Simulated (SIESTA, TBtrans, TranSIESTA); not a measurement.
# C4 chain between two Cr chains: electron transport, part 5 of 6

Aim: the magnetoresistance of C4 chain between two Cr chains. The current runs along the third cell vector; the first and last atoms are layers of the leads.

SIESTA 5.4.2, TranSIESTA 5.4.2 and TBtrans 5.4.2; PBE, numerical atomic orbitals (SZP), PseudoDojo norm-conserving files converted to PSML; Green functions with half-infinite leads (the session's first sound run).

So far, conductance (G₀): step 4 (T(E) at 0 V, case parallel) 0.985.

### 7. The second electrode, moments turned, case antiparallel

This step: PBE, numerical atomic orbitals (SZP), PseudoDojo norm-conserving files converted to PSML; periodic bulk run (SIESTA 5.4.2).

System of this step: principal layer of the right lead, moments turned. The cell holds 4 atoms: 4 Cr. Cell: a = 9.000 Å, b = 9.000 Å, c = 9.600 Å, α = 90.0°, β = 90.0°, γ = 90.0°. Vacuum lies along a and b. The structure's axis is c.

With opposed moments the two leads differ, so the upper one needs an electrode run of its own, started with the moments turned.

Input file ELECR.fdf:

```
SystemLabel ELECR
NumberOfAtoms 4
NumberOfSpecies 2
%block ChemicalSpeciesLabel
  1 24 Cr
  2 6 C
%endblock ChemicalSpeciesLabel
LatticeConstant 1.0 Ang
%block LatticeVectors
  9.000000 0.000000 0.000000
  0.000000 9.000000 0.000000
  0.000000 0.000000 9.600000
%endblock LatticeVectors
AtomicCoordinatesFormat Ang
%block AtomicCoordinatesAndAtomicSpecies
  4.500000 4.500000 1.200000 1
  4.500000 4.500000 3.600000 1
  4.500000 4.500000 6.000000 1
  4.500000 4.500000 8.400000 1
%endblock AtomicCoordinatesAndAtomicSpecies
%block DM.InitSpin
  1 -4.00
  2 -4.00
  3 -4.00
  4 -4.00
%endblock DM.InitSpin
XC.Functional GGA
XC.Authors PBE
PAO.BasisSize SZP
PAO.EnergyShift 0.01 Ry
PAO.SplitNorm 0.15
Mesh.Cutoff 300 Ry
ElectronicTemperature 300 K
Spin polarized
MaxSCFIterations 200
SCF.MustConverge true
SCF.DM.Tolerance 0.0001
SCF.H.Tolerance 0.001 eV
SCF.Mixer.Method Pulay
SCF.Mixer.Weight 0.05
SCF.Mixer.History 10
WriteMullikenPop 1
%block kgrid.MonkhorstPack
  1 0 0 0.0
  0 1 0 0.0
  0 0 32 0.0
%endblock kgrid.MonkhorstPack
Diag.ParallelOverK true
TS.HS.Save true
TS.DE.Save true
```

Launch:

```sh
> OMP_NUM_THREADS=1 mpirun -n 4 siesta ELECR.fdf > antiparallel.lead2.out
```

The log of the run:

```text
[set-up: chosen lines alone; mixer, timer, moment and ruler lines and repeats of a warning are left out throughout]
                           *  WELCOME TO SIESTA  *
reinit: Reading from file ELECR.fdf
reinit: System Label: ELECR
Semicore shell(s) with  8 electrons included in the valence for Cr
# WARNING: This information might be incomplete!
siesta: System type = chain
initatomlists: Number of atoms, orbitals, and projectors:      4    52    72
redata: Spin configuration                          = collinear
redata: Mesh Cutoff                                 =   300.0000 Ry
redata: Max. number of SCF Iter                     =      200
Total number of electrons:    56.000000
siesta: k-grid: Number of k-points = 17
Attempting to read DM from file... Failed...
InitMesh: MESH = 96 x 96 x 108 = 995328
InitMesh: Mesh cutoff (required, used) =   300.000   314.456 Ry
[...]
iscf     Eharris(eV)        E_KS(eV)     FreeEng(eV)     dDmax    Ef(eV) dHmax(eV)
   scf:    1    -9476.996837    -9606.322997    -9606.355288  0.391199  0.220925 29.646696
   scf:    2    -9675.748339    -9644.406524    -9644.438082  0.257243 -0.632710 18.756817
   scf:    3    -9677.222379    -9664.002298    -9664.015513  0.149832 -2.175386  7.615506
   scf:    4    -9668.356328    -9667.948776    -9667.956796  0.189431 -3.440326  1.928815
   scf:    5    -9667.977238    -9667.963047    -9667.970178  0.001649 -3.417822  1.833289
   scf:    6    -9668.095230    -9668.038651    -9668.045260  0.023793 -3.046133  0.175567
   scf:    7    -9668.038459    -9668.039861    -9668.046341  0.006631 -3.019617  0.100495
   scf:    8    -9668.038833    -9668.039386    -9668.045865  0.000749 -3.010616  0.143366
   scf:    9    -9668.041570    -9668.040938    -9668.047345  0.004183 -3.043460  0.029712
   scf:   10    -9668.040564    -9668.040820    -9668.047241  0.001305 -3.029518  0.043766
   scf:   11    -9668.041104    -9668.040989    -9668.047394  0.001655 -3.039770  0.002756
   scf:   12    -9668.040984    -9668.040987    -9668.047393  0.000116 -3.038781  0.004539
   scf:   13    -9668.040989    -9668.040988    -9668.047394  0.000079 -3.039181  0.000823
SCF Convergence by DM+H criterion
max |DM_out - DM_in|         :     0.0000788766
max |H_out - H_in|      (eV) :     0.0008229240
SCF cycle converged after 13 iterations
[...]
siesta: E_KS(eV) =            -9668.0410
[...]
Max    0.000000    constrained
[...]
siesta: Final energy (eV):
siesta:  Band Struct. =   -1775.479028
siesta:       Kinetic =    4304.680438
siesta:       Hartree =    7504.887133
siesta:         Edftu =       0.000000
siesta:       Eso     =       0.000000
siesta:    Ext. field =       0.000000
siesta:         Exch. =   -1370.971380
siesta:         Corr. =     -75.794535
siesta:     Bulk bias =       0.000000
siesta:   Exch.-corr. =   -1446.765915
siesta:  Ion-electron =  -19614.691560
siesta:       Ion-ion =    -416.151084
siesta:       Ekinion =       0.000000
siesta: D3 dispersion =       0.000000
siesta:         Total =   -9668.040988
siesta:         Fermi =      -3.039181
[...]
WARNING: BASIS_ENTHALPY and BASIS_HARRIS_ENTHALPY files are deprecated. They will be removed in future releases.
[...]
Mulliken Atomic Populations:
Atom #   charge [q] valence [e]      Sz [e]  Species
     1    -0.000000   14.000000   -5.042300  Cr
     2    -0.000000   14.000000   -5.042300  Cr
     3     0.000000   14.000000   -5.042300  Cr
     4     0.000000   14.000000   -5.042300  Cr
-------------------------------------------
 Total     0.000000              -20.169200
[...]
Job completed
Job completed
```

Elapsed: 5.8 s, on 4 MPI ranks of Arm Neoverse V1, shared host; peak memory 0.81 GiB.

Numbers from this step:

```yaml
orbitals: 52
```

Mulliken moment by atom:

| atom | Mulliken moment (μB) |
| --- | --- |
| Cr1 | -5.04 |
| Cr2 | -5.04 |
| Cr3 | -5.04 |
| Cr4 | -5.04 |

### 8. The junction at zero bias, case antiparallel

This step: PBE, numerical atomic orbitals (SZP), PseudoDojo norm-conserving files converted to PSML; open system by non-equilibrium Green functions (TranSIESTA 5.4.2).

System of this step: C4 chain between two Cr chains, antiparallel. The cell holds 16 atoms: 12 Cr and 4 C. Cell: a = 9.000 Å, b = 9.000 Å, c = 33.720 Å, α = 90.0°, β = 90.0°, γ = 90.0°. Regions: left electrode layer, 4 atoms (4 Cr); scattering region, 8 atoms (4 Cr and 4 C); right electrode layer, 4 atoms (4 Cr). Vacuum lies along a and b. The structure's axis is c.

Changed here: antiparallel.

Input file DEV.fdf:

```
SystemLabel DEV
NumberOfAtoms 16
NumberOfSpecies 2
%block ChemicalSpeciesLabel
  1 24 Cr
  2 6 C
%endblock ChemicalSpeciesLabel
LatticeConstant 1.0 Ang
%block LatticeVectors
  9.000000 0.000000 0.000000
  0.000000 9.000000 0.000000
  0.000000 0.000000 33.719800
%endblock LatticeVectors
AtomicCoordinatesFormat Ang
%block AtomicCoordinatesAndAtomicSpecies
  4.500000 4.500000 1.200000 1
  4.500000 4.500000 3.600000 1
  4.500000 4.500000 6.000000 1
  4.500000 4.500000 8.400000 1
  4.500000 4.500000 10.800000 1
  4.500000 4.500000 13.200000 1
  4.500000 4.500000 14.959900 2
  4.500000 4.500000 16.189900 2
  4.500000 4.500000 17.529900 2
  4.500000 4.500000 18.759900 2
  4.500000 4.500000 20.519800 1
  4.500000 4.500000 22.919800 1
  4.500000 4.500000 25.319800 1
  4.500000 4.500000 27.719800 1
  4.500000 4.500000 30.119800 1
  4.500000 4.500000 32.519800 1
%endblock AtomicCoordinatesAndAtomicSpecies
%block DM.InitSpin
  1 4.00
  2 4.00
  3 4.00
  4 4.00
  5 4.00
  6 4.00
  11 -4.00
  12 -4.00
  13 -4.00
  14 -4.00
  15 -4.00
  16 -4.00
%endblock DM.InitSpin
XC.Functional GGA
XC.Authors PBE
PAO.BasisSize SZP
PAO.EnergyShift 0.01 Ry
PAO.SplitNorm 0.15
Mesh.Cutoff 300 Ry
ElectronicTemperature 300 K
Spin polarized
MaxSCFIterations 200
SCF.MustConverge true
SCF.DM.Tolerance 0.002
SCF.H.Tolerance 0.03 eV
TS.SCF.DM.Tolerance 0.0001
TS.SCF.H.Tolerance 2.205e-04 Ry
SCF.Mixer.Method Pulay
SCF.Mixer.Weight 0.05
SCF.Mixer.History 10
WriteMullikenPop 1
%block kgrid.MonkhorstPack
  1 0 0 0.0
  0 1 0 0.0
  0 0 5 0.0
%endblock kgrid.MonkhorstPack
%block TS.Elecs
  Left
  Right
%endblock TS.Elecs
%block TS.Elec.Left
  HS ELEC.TSHS
  DM-init bulk
  chemical-potential Left
  semi-inf-direction -A3
  electrode-position 1
  bulk true
  Eta 0.0001 eV
  Out-of-core true
  tbt.Out-of-core false
%endblock TS.Elec.Left
%block TS.Elec.Right
  HS ELECR.TSHS
  DM-init bulk
  chemical-potential Right
  semi-inf-direction +A3
  electrode-position end -1
  bulk true
  Eta 0.0001 eV
  Out-of-core true
  tbt.Out-of-core false
%endblock TS.Elec.Right
%block TS.ChemPots
  Left
  Right
%endblock TS.ChemPots
%block TS.ChemPot.Left
  mu V/2
  contour.eq
    begin
      C-Left
      T-Left
    end
%endblock TS.ChemPot.Left
%block TS.Contour.C-Left
  part circle
  from -90.0 eV + V/2 to -10 kT + V/2
  points 40
  method g-legendre
%endblock TS.Contour.C-Left
%block TS.Contour.T-Left
  part tail
  from prev to inf
  points 10
  method g-fermi
%endblock TS.Contour.T-Left
%block TS.ChemPot.Right
  mu -V/2
  contour.eq
    begin
      C-Right
      T-Right
    end
%endblock TS.ChemPot.Right
%block TS.Contour.C-Right
  part circle
  from -90.0 eV - V/2 to -10 kT - V/2
  points 40
  method g-legendre
%endblock TS.Contour.C-Right
%block TS.Contour.T-Right
  part tail
  from prev to inf
  points 10
  method g-fermi
%endblock TS.Contour.T-Right
TS.Elecs.Neglect.Principal true
TS.Contours.Eq.Pole 2.5 eV
%block TS.Contours.nEq
  neq
%endblock TS.Contours.nEq
%block TS.Contour.nEq.neq
  part line
  from -|V|/2 - 5 kT to |V|/2 + 5 kT
  delta 0.02 eV
  method mid-rule
%endblock TS.Contour.nEq.neq
SaveElectrostaticPotential true
DM.UseSaveDM true
SolutionMethod transiesta
TS.Voltage 0 eV
TS.SCF.dQ.Converge false
TS.Contours.nEq.Eta 0.005 eV
```

Launch:

```sh
> OMP_NUM_THREADS=1 mpirun -n 4 siesta DEV.fdf > antiparallel.scf0.out
```

The log of the run:

```text
[...]
initatomlists: Number of atoms, orbitals, and projectors:     16   192   248
siesta: k-grid: Number of k-points = 3
ts: Voltage                                         =    0.0000 Volts
Attempting to read DM, EDM from TSDE file... Failed...
Attempting to read DM from file... Failed...
InitMesh: MESH = 96 x 96 x 360 = 3317760
[...]
iscf     Eharris(eV)        E_KS(eV)     FreeEng(eV)     dDmax    Ef(eV) dHmax(eV)
[...]
ts-scf:   12   -36761.499041   -36761.428309   -36761.428309  0.000455 -3.257614  0.024426
[...]
ts-q:    71.405    55.355     0.630    55.355     0.630  0.197E-01  0.114E-05
ts-scf:   15   -36761.348643   -36761.350511   -36761.350511  0.000033 -3.257614  0.000902
[...]
SCF Convergence by DM+H criterion
max |DM_out - DM_in|         :     0.0000333929
max |H_out - H_in|      (eV) :     0.0009015633
     Q(TS) - Q(dev)          :     0.0196740495
SCF cycle converged after 15 iterations
Total charge                  [Q]  :     92.00984     92.00984    184.01967
Excess charge                [dQ]  :  1.96740E-02
siesta:         Total =  -29649.043684
siesta:         Fermi =      -3.257614
dhscf: Vacuum level (max, mean) =    2.191795    0.584795 eV
Job completed
```

The job ended after 43 s (4 MPI ranks; peak memory 1.3 GiB).

Numbers from this step:

* orbitals: 192
* excess charge of the open region: 0.0197 e

Mulliken moment by atom:

| atom | Mulliken moment (μB) |
| --- | --- |
| Cr1 | 5.04 |
| Cr2 | 5.04 |
| Cr3 | 5.04 |
| Cr4 | 5.01 |
| Cr5 | 5.03 |
| Cr6 | 4.60 |
| C7 | -0.31 |
| C8 | 0.24 |
| C9 | -0.24 |
| C10 | 0.31 |
| Cr11 | -4.60 |
| Cr12 | -5.03 |
| Cr13 | -5.01 |
| Cr14 | -5.04 |
| Cr15 | -5.04 |
| Cr16 | -5.04 |

The open region is not held to a fixed charge; it ends 0.020 electron over neutrality, which is small. The largest force on an atom between the electrode layers and over 3 Å from them is 4.9 eV/Å, so this geometry lies far from its minimum at this level.

### 9. T(E) at 0 V, case antiparallel

This step: PBE, numerical atomic orbitals (SZP), PseudoDojo norm-conserving files converted to PSML; open system by non-equilibrium Green functions (TBtrans 5.4.2).

Input file TBT.fdf:

```
TS.Voltage 0 eV
%block TBT.k
  1 0 0 0.0
  0 1 0 0.0
  0 0 1 0.0
%endblock TBT.k
%block TBT.Contour.line
  from -2.0125 eV to 2.0125 eV
  delta 0.025 eV
  method mid-rule
%endblock TBT.Contour.line
TBT.T.Bulk true
TBT.DOS.Gf true
TBT.T.Eig 3
TBT.Elecs.Eta 0.0001 eV
TBT.DOS.A true
TBT.Current.Orb true
%include DEV.fdf
```

Launch:

```sh
> OMP_NUM_THREADS=1 mpirun -n 4 tbtrans TBT.fdf > antiparallel.tbt0.out
```

The log of the run:

```text
[set-up: chosen lines alone; mixer, timer, moment and ruler lines and repeats of a warning are left out throughout]
                           *  WELCOME TO TBtrans  *
reinit: Reading from file TBT.fdf
reinit: System Label: DEV
tbt: Number of transport k-points = 1
tbt: Electronic temperature (reference)             =  300.0000 K
tbt: No applied bias
tbt:           >> Electrodes <<
tbt: >> Left
tbt:   Chemical shift                               =    0.000000 eV
tbt:   Electronic temperature                       =  300.000000 K
[...]
Left principal cell is perfect!
 Right principal cell is perfect!
Region (8): [A]-device
  [ 5 -- 12 ]
  [ 1 -- 4 ]
  [ 5 -- 8 ]
  [ 13 -- 16 ]
  [ 9 -- 12 ]
Region (3): [TRI] device region
tbt: [memory] sum of electrode and sparse: 702.758 kB
tbt: Estimated file size of DEV.TBT_UP.nc: 3.596 MB
[...]
Currents (ensure entire Fermi function window):
Left -> Right, V [V] / I [A]:  0.00000     V /  0.00000     A
Left -> Right, V [V] / P [W]:  0.00000     V /  0.00000     W
[...]
tbt: Estimated file size of DEV.TBT_DN.nc: 3.596 MB
[...]
Currents (ensure entire Fermi function window):
Left -> Right, V [V] / I [A]:  0.00000     V /  0.00000     A
Left -> Right, V [V] / P [W]:  0.00000     V /  0.00000     W
```

Elapsed: 2.2 s, on 4 MPI ranks; peak memory 0.2 GiB.

Numbers from this step:

* transmission of spin up: 8.50e-4
* transmission of spin down: 8.50e-4
* conductance: 8.91e-4 G₀
* thermopower: 32.76 μV/K

Each spin. Transmission, up = down against energy, zero at the Fermi level:

| energy (eV) | transmission, up = down |
| --- | --- |
| -2.000 | 1.2e-4 |
| -1.900 | 1.7e-4 |
| -1.800 | 2.0e-4 |
| -1.700 | 2.2e-4 |
| -1.600 | 2.3e-4 |
| -1.500 | 2.5e-4 |
| -1.400 | 2.6e-4 |
| -1.300 | 2.7e-4 |
| -1.200 | 2.8e-4 |
| -1.100 | 2.8e-4 |
| -1.000 | 2.9e-4 |
| -0.900 | 2.9e-4 |
| -0.800 | 3.0e-4 |
| -0.700 | 3.0e-4 |
| -0.600 | 3.0e-4 |
| -0.500 | 3.0e-4 |
| -0.400 | 2.9e-4 |
| -0.300 | 2.6e-4 |
| -0.200 | 4.2e-4 |
| -0.100 | 0.00152 |
| 0.000 | 8.5e-4 |
| 0.100 | 6.0e-4 |
| 0.200 | 4.9e-4 |
| 0.300 | 4.2e-4 |
| 0.400 | 3.8e-4 |
| 0.500 | 3.4e-4 |
| 0.600 | 3.2e-4 |
| 0.700 | 3.0e-4 |
| 0.800 | 2.8e-4 |
| 0.900 | 0.230 |
| 1.000 | 0.546 |
| 1.100 | 0.800 |
| 1.200 | 1.03 |
| 1.300 | 1.24 |
| 1.400 | 1.41 |
| 1.500 | 1.54 |
| 1.600 | 1.62 |
| 1.700 | 1.66 |
| 1.800 | 1.67 |
| 1.900 | 1.66 |
| 2.000 | 1.65 |

The conductance is 8.9e-4 G0, 9.0e-4 times that of the case parallel. The largest eigenchannels at the Fermi level pass 8.5e-4 and 8.5e-4. The thermopower is positive, since T(E) falls through the Fermi level. By hand: Mott's formula S = −(π²k²T/3e) d ln T/dE has the factor 7.33 µV/K × eV at 300 K; T(−0.05 eV) = 0.002210 and T(+0.05 eV) = 0.001399 give a slope of -4.58 per eV and S ≈ 33.5 µV/K, against 32.8 from the full integral.

(Part 5 of 6 ends here.)

[Logs are printed without paths, hosts, clocks, repeated set-up lines and the standing remarks that a program may print on its own settings, such as how far it seeks lower states.]

[Hosts, paths, dates, database ids (printed as entryN), source tags and the programs' standing remarks are cut or masked in the printed files.]

[The hand estimate by Mott's formula is printed only where it lies within 25 % of the full integral.]
